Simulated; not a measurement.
# Simulated STM of Cu(100)-(3x1)-In surface alloy, part 3 of 3

Aim: Tersoff-Hamann images and vacuum spectra of Cu(100)-(3x1)-In surface alloy.

Plane-wave DFT, PBE-D3(BJ), built-in PAW (the session's first sound run).

So far, work function, upper face (eV): step 2 (relaxation) 4.29.

### 3. Images and spectra (continued)

Level of this step: plane-wave DFT, PBE-D3(BJ), built-in PAW; Tersoff-Hamann images.

Band density in the ca plane at fractional y = 0.000, with atoms of Cu and In within 0.2 Å of it.

Ten steps, logarithmic in the rise over the least value, from '0' (0.00 Å⁻³) to '9' (0.28 Å⁻³), each cell a mean:
```
00012223224785332222586432100000000000000000
00112233223443322222343322110000000000000000
00112333222222222222233332110000000000000000
00122333222222222222333333211000000000000000
00122333222332222223333333321000000000000000
00112333224664332233322323321000000000000000
00112333225996432233323433321000000000000000
00112333224885332233323333321000000000000000
00122333223443322223332233321000000000000000
00122333222222222223333333211000000000000000
00112333222222222222333332210000000000000000
00112333222332222222233322110000000000000000
00012233224664332222465332100000000000000000
00012222224995332222798432100000000000000000
00012223224785322222697432100000000000000000
00012233223443222222454332100000000000000000
00012333222222222222333322100000000000000000
00112333222222222222333322100000000000000000
00012233222332222222344332100000000000000000
00012233223664322222576432100000000000000000
00012222224895332222798432100000000000000000
```
Columns run along c (16.0 Å, from fractional 0.27 to 0.97 of the cell), rows up along a (7.7 Å). Atoms in or near the plane, at fractional coordinates: Cu at (0.45, 0.00), Cu at (0.45, 0.33), Cu at (0.45, 0.67), Cu at (0.60, 0.01), Cu at (0.60, 0.33), In at (0.63, 0.67).

Band density in the ca plane at fractional y = 0.000, with atoms of Cu and In within 0.2 Å of it.

Ten steps, logarithmic in the rise over the least value, from '0' (0.00 × 1e-1 Å⁻³) to '9' (6.94 × 1e-1 Å⁻³), each cell a mean:
```
00011222224785322212587422100000000000000000
00012222222443222221343321100000000000000000
00112222222222222222222222110000000000000000
00112222211222222222222332210000000000000000
00112222222332222222222233211000000000000000
00012222224664222222222223321000000000000000
00011222225996322222213332321000000000000000
00011222224885322222212323321000000000000000
00112222223443222222222223221000000000000000
00112222212222222222222232211000000000000000
00112222222222222222222222110000000000000000
00012222222332222222233222100000000000000000
00011222223664222212465321100000000000000000
00011222224895322112798432100000000000000000
00011222224785222112697432100000000000000000
00011222222443222212454321100000000000000000
00012222212222222222233321100000000000000000
00012222211222222222233321100000000000000000
00011222222332222222343321100000000000000000
00011222223664222112576432100000000000000000
00011222224895322112798432100000000000000000
```
Columns run along c (16.0 Å, from fractional 0.27 to 0.97 of the cell), rows up along a (7.7 Å). Atoms in or near the plane, at fractional coordinates: Cu at (0.45, 0.00), Cu at (0.45, 0.33), Cu at (0.45, 0.67), Cu at (0.60, 0.01), Cu at (0.60, 0.33), In at (0.63, 0.67).

By hand: a state at energy E under a flat barrier decays with κ = 0.512 √(barrier in eV) Å⁻¹. For the window at +0.1 V the mean barrier is 4.31 − (+0.05) = 4.26 eV, so κ = 1.06 Å⁻¹ for states at the zone centre; the fit gives 1.16 Å⁻¹. It is larger, as for states with momentum along the surface, which decay faster.

Over the biases and setpoints the corrugation runs from 0.58 to 1.3 Å.

### 4. A changed input

A run with a changed input: it repeats the earlier run that gave the images with kpoints.mp_grid.grid from [8, 24, 1] to [2, 6, 1]; its output block differs too.

File input.yaml:

```yaml
crystal:
  lattice:
    - [7.6579664403, 0.0, 0.0]
    - [0.0, 2.5526554801, 0.0]
    - [0.0, 0.0, 22.875]
  atoms:
    - { symbol: Cu, position: [0.1666666667, 0.5, 0.3715846995] }
    - { symbol: Cu, position: [0.5000000017, 0.5, 0.3715846995] }
    - { symbol: Cu, position: [0.8333333317, 0.5, 0.3715846995] }
    - { symbol: Cu, position: [1.7e-09, 0.0, 0.4504918033] }
    - { symbol: Cu, position: [0.3333333317, 0.0, 0.4504918033] }
    - { symbol: Cu, position: [0.6666666667, 0.0, 0.4504918033] }
    - { symbol: Cu, position: [0.1666666667, 0.5, 0.5269288976] }
    - { symbol: Cu, position: [0.5029337843, 0.5, 0.5286762982] }
    - { symbol: Cu, position: [0.830399549, 0.5, 0.5286762982] }
    - { symbol: Cu, position: [0.0070550462, 0.0, 0.6036433119] }
    - { symbol: Cu, position: [0.3262782872, 0.0, 0.6036433119] }
    - { symbol: In, position: [0.6666666667, 0.0, 0.6311439904] }
kpoints:
  mp_grid: { grid: [2, 6, 1] }
hamiltonian:
  xc: pbe
  dispersion: d3bj
scf:
  occupations: { method: fermi_dirac, width: 0.05 }
  convergence: { dr2_threshold: 1.0e-09 }
  n_extra_bands: 25
efield:
  axis: 3
  dipole_correction: true
  ramp_position: 0.97
  ramp_width: 0.06
output:
  band_densities: [{ e_range: [-0.5, 0] }, { e_range: [0, 0.5] }]
  write_potential: true
  write_density: true
  volumetric_format: npy
```

Command:

```
$ dft run input.yaml --threads 4 --pin off --max-ram 6144MiB --backend cpu --events-out ev --progress --plain --runs-dir out
```

Numbers of over 12 decimals in the logs are rounded to 6 here.

Log:

```text
[...]
Crystal: 12 atoms, lattice volume = 447.164 Å³
Basis set: ecut = 420 eV, 8781 PW (Γ)
Bands: 136, of which v1, the nominal top of the filled ones, is band 111 counted from 1 (110 counted from 0)
Symmetry: 4 space group operations
[...]
k-points: 8 of 12
[...]
SCF iter   1: F=—  HF=-78475.935044 eV  |F-HF|=—  |Δ(HF+E_count)|=         —  Δρ=2.57e-3  dr2=1.02e-1  ethr=1.77e-3  p=0.029 e·Å  D=1.17e-2 V/Å  ΔV_dip=-0.27 eV  dr2_dipole=1.87e-5  V_vac-E_F(+/−)=4.19/4.46 eV  ⟨swp⟩=7.8  Hψ=4727  notcnv=0  defer=60
[...]
SCF iter  15: F=-78475.939973 eV  HF=-78475.939973 eV  |F-HF|=2.17e-9  |Δ(HF+E_count)|=   4.47e-9  Δρ=3.91e-7  dr2=6.44e-10  ethr=1.00e-12  p=0.025 e·Å  D=9.98e-3 V/Å  ΔV_dip=-0.23 eV  dr2_dipole=4.08e-11  V_vac-E_F(+/−)=4.28/4.51 eV  ⟨swp⟩=16.0  Hψ=4729  notcnv=0
SCF 1 converged in 15 iterations: F = -78475.939973 eV  dr2 = 6.44e-10
[...]
SCF converged after 15 iterations
Free energy (F): -78475.939973 eV
[...]
Internal energy: -78475.876596 eV  (E = F + TS)
E sigma→0 (E₀):  -78475.908284 eV
Entropy (-TS):   -0.063377 eV (-5.281 meV/atom)
Fermi energy:    2.626087 eV
Dipole field:    D = 0.009970 V/Å  (p = 0.024639 e·Å, saw-weighted, corrected)
Work function:   Φ+ = 4.2850 eV   Φ− = 4.5130 eV
[...]
--- Band table (eV; the first three rows and the last of 8) ---
  k-point 0: bands = [... 107 lower, 1.0653, 1.0814, 1.1005, 1.1336, 1.1404, 1.8204, 1.9986, 3.0263, ... 21 higher]
  k-point 1: bands = [... 107 lower, 1.0739, 1.1325, 1.3064, 1.3234, 1.9407, 2.6374, 2.9001, 4.0377, ... 21 higher]
  k-point 2: bands = [... 107 lower, 1.2518, 1.5233, 2.4888, 2.5120, 3.6011, 4.4410, 4.6757, 5.8221, ... 21 higher]
  k-point 7: bands = [... 107 lower, 2.7218, 2.9187, 3.2112, 3.3898, 3.5757, 4.2880, 4.6919, 4.8476, ... 21 higher]
--- Band densities, each state counted as filled ---
  window                                       electrons  max residual (eV)  cut levels
  e_range: [-0.5, 0]                            2.166667             1.0e-6           0
  e_range: [0, 0.5]                             2.666667             3.5e-5           0
```

Wall time 28 s (4 threads of Arm Neoverse V1, shared host); peak memory 1.6 GiB.

| quantity | this run | earlier run | difference |
| --- | --- | --- | --- |
| work function, upper face (eV) | 4.285 | 4.306 | -0.021 |
| work function, lower face (eV) | 4.513 | 4.521 | -0.0084 |
| dipole along the normal (e·Å) | 0.02464 | 0.02329 | 0.0013 |
| decay constant at -0.5 V (Å⁻¹) | 1.222 | 1.147 | 0.075 |
| corrugation at -0.5 V, setpoint from 2.5 Å (Å) | 0.9888 | 0.8616 | 0.13 |
| decay constant at +0.5 V (Å⁻¹) | 1.071 | 1.092 | -0.021 |
| corrugation at +0.5 V, setpoint from 2.5 Å (Å) | 0.6462 | 0.7892 | -0.14 |

What moves beyond 0.01 in its unit (for the dipole 0.5 % and 5e-5 e·Å, for corrugations under 0.1 Å a tenth of their size): corrugation at +0.5 V, setpoint from 2.5 Å (-0.143 Å), corrugation at -0.5 V, setpoint from 2.5 Å (+0.127 Å), dipole along the normal (+0.00135 e·Å), decay constant at -0.5 V (+0.0747 Å⁻¹) and decay constant at +0.5 V (-0.0209 Å⁻¹), among others.

The change shows in the results, which are not taken further.

### 5. Varying the input

Another changed input: it repeats the earlier run that gave the images with efield.dipole_correction from true to false and efield.amplitude to -0.2; its output block differs too.

input.yaml, as its differences from that of step 4:

```diff
@@ -19,3 +19,3 @@
 kpoints:
-  mp_grid: { grid: [2, 6, 1] }
+  mp_grid: { grid: [8, 24, 1] }
 hamiltonian:
@@ -29,5 +29,6 @@
   axis: 3
-  dipole_correction: true
+  dipole_correction: false
   ramp_position: 0.97
   ramp_width: 0.06
+  amplitude: -0.2
 output:
```

Log:

```text
[...]
Crystal: 12 atoms, lattice volume = 447.164 Å³
Basis set: ecut = 420 eV, 8781 PW (Γ)
Bands: 136, of which v1, the nominal top of the filled ones, is band 111 counted from 1 (110 counted from 0)
Symmetry: 4 space group operations
[...]
k-points: 65 of 192
[...]
SCF iter   1: F=—  HF=-78476.565264 eV  |F-HF|=—  |Δ(HF+E_count)|=         —  Δρ=9.39e-3  dr2=7.70e0  ethr=1.77e-3  p=0.029 e·Å  V_vac-E_F(+/−)=2.13/6.36 eV  ⟨swp⟩=7.8  Hψ=39165  notcnv=0  defer=606
[...]
SCF iter  14: F=-78476.225119 eV  HF=-78476.225119 eV  |F-HF|=4.10e-9  |Δ(HF+E_count)|=   9.37e-9  Δρ=2.43e-7  dr2=1.77e-10  ethr=1.00e-12  p=-0.272 e·Å  V_vac-E_F(+/−)=2.33/6.34 eV  ⟨swp⟩=4.2  Hψ=20101  notcnv=0
SCF 1 converged in 14 iterations: F = -78476.225119 eV  dr2 = 1.77e-10
[...]
SCF converged after 14 iterations
Free energy (F): -78476.225119 eV
[...]
Internal energy: -78476.194469 eV  (E = F + TS)
E sigma→0 (E₀):  -78476.209794 eV
Entropy (-TS):   -0.030650 eV (-2.554 meV/atom)
Fermi energy:    2.625047 eV
Dipole field:    D = -0.110137 V/Å  (p = -0.272169 e·Å, saw-weighted)
Work function:   not extracted (applied field tilts the vacuum); planar V_es + V_field profile in the machine report
[...]
--- Band table (eV; the first three rows and the last of 65) ---
  k-point 0: bands = [... 107 lower, 1.1068, 1.1166, 1.1337, 1.1528, 1.1931, 1.8149, 1.9999, 3.0601, ... 21 higher]
  k-point 1: bands = [... 107 lower, 1.1181, 1.1276, 1.1318, 1.1822, 1.1878, 1.8850, 2.0772, 3.1388, ... 21 higher]
  k-point 2: bands = [... 107 lower, 1.1132, 1.1291, 1.1366, 1.1789, 1.3787, 2.0681, 2.2791, 3.3543, ... 21 higher]
  k-point 64: bands = [... 107 lower, 2.7435, 2.9339, 3.2207, 3.3883, 3.6104, 4.2264, 4.6757, 4.8473, ... 21 higher]
--- Band densities, each state counted as filled ---
  window                                       electrons  max residual (eV)  cut levels
  e_range: [-0.5, 0]                            2.114583             3.9e-6           0
  e_range: [0, 0.5]                             1.937500             2.3e-4           0
```

Run time: 4.5 min. Hardware: 4 threads; peak memory 4.2 GiB.

| quantity | this run | earlier run | difference |
| --- | --- | --- | --- |
| dipole along the normal (e·Å) | -0.2722 | 0.02329 | -0.30 |
| decay constant at -0.5 V (Å⁻¹) | 1.016 | 1.147 | -0.13 |
| corrugation at -0.5 V, setpoint from 2.5 Å (Å) | 0.8942 | 0.8616 | 0.033 |
| decay constant at +0.5 V (Å⁻¹) | 0.9734 | 1.092 | -0.12 |
| corrugation at +0.5 V, setpoint from 2.5 Å (Å) | 0.7090 | 0.7892 | -0.080 |

The applied field differs between the two, so the dipoles differ in any case.

With the dipole correction off, the periodic images add a field of their own to the typed one.

Besides the dipole, what moves beyond 0.01 in its unit (for the dipole 0.5 % and 5e-5 e·Å, for corrugations under 0.1 Å a tenth of their size): decay constant at -0.5 V (-0.132 Å⁻¹), decay constant at +0.5 V (-0.119 Å⁻¹), corrugation at +0.5 V, setpoint from 2.5 Å (-0.0802 Å) and corrugation at -0.5 V, setpoint from 2.5 Å (+0.0326 Å).

These numbers are not those of the isolated slab.

### 6. Outcome

```
work function                                                         : 4.31 eV
filled states, sample bias -0.1 V, setpoint the mean density at 2.5 Å : corrugation 0.92 Å, highest over In
filled states, sample bias -0.1 V, setpoint the mean density at 4 Å   : corrugation 0.73 Å, highest over In
filled states, sample bias -0.5 V, setpoint the mean density at 2.5 Å : corrugation 0.86 Å, highest over In
filled states, sample bias -0.5 V, setpoint the mean density at 4 Å   : corrugation 0.67 Å, highest over In
filled states, sample bias -1 V, setpoint the mean density at 2.5 Å   : corrugation 0.92 Å, highest over In
filled states, sample bias -1 V, setpoint the mean density at 4 Å     : corrugation 0.71 Å, highest over In
empty states, sample bias +0.1 V, setpoint the mean density at 2.5 Å  : corrugation 1.3 Å, highest over In
empty states, sample bias +0.1 V, setpoint the mean density at 4 Å    : corrugation 1.2 Å, highest over In
empty states, sample bias +0.5 V, setpoint the mean density at 2.5 Å  : corrugation 0.79 Å, highest over In
empty states, sample bias +0.5 V, setpoint the mean density at 4 Å    : corrugation 0.61 Å, highest over In
empty states, sample bias +1 V, setpoint the mean density at 2.5 Å    : corrugation 0.78 Å, highest over In
empty states, sample bias +1 V, setpoint the mean density at 4 Å      : corrugation 0.58 Å, highest over In
```

What this shows: The bright spots lie over In in the filled states and over In in the empty states, with corrugations from 0.58 to 1.3 Å. Between 3 and 5 Å the density falls as exp(−2κz) with κ from 1.09 to 1.16 Å⁻¹, so the current drops by a factor of 8.9 to 10 per ångström. Windows of 0.1 eV or less hold few states of the mesh, so their images are sensitive to sampling. The Tersoff-Hamann model takes an s-wave tip and leaves out forces between tip and sample. Images nearer than 3 Å are at the edge of what it can describe. The in-plane cell was held at the value typed in, not relaxed. Spin-orbit coupling is left out, which matters for the bands of elements this heavy.

[Logs are printed without paths, hosts, clocks, repeated set-up lines and the standing remarks that a program may print on its own settings, such as how far it seeks lower states.]

[Hosts, paths, dates, database ids (printed as entryN), source tags and the programs' standing remarks are cut or masked in the printed files.]
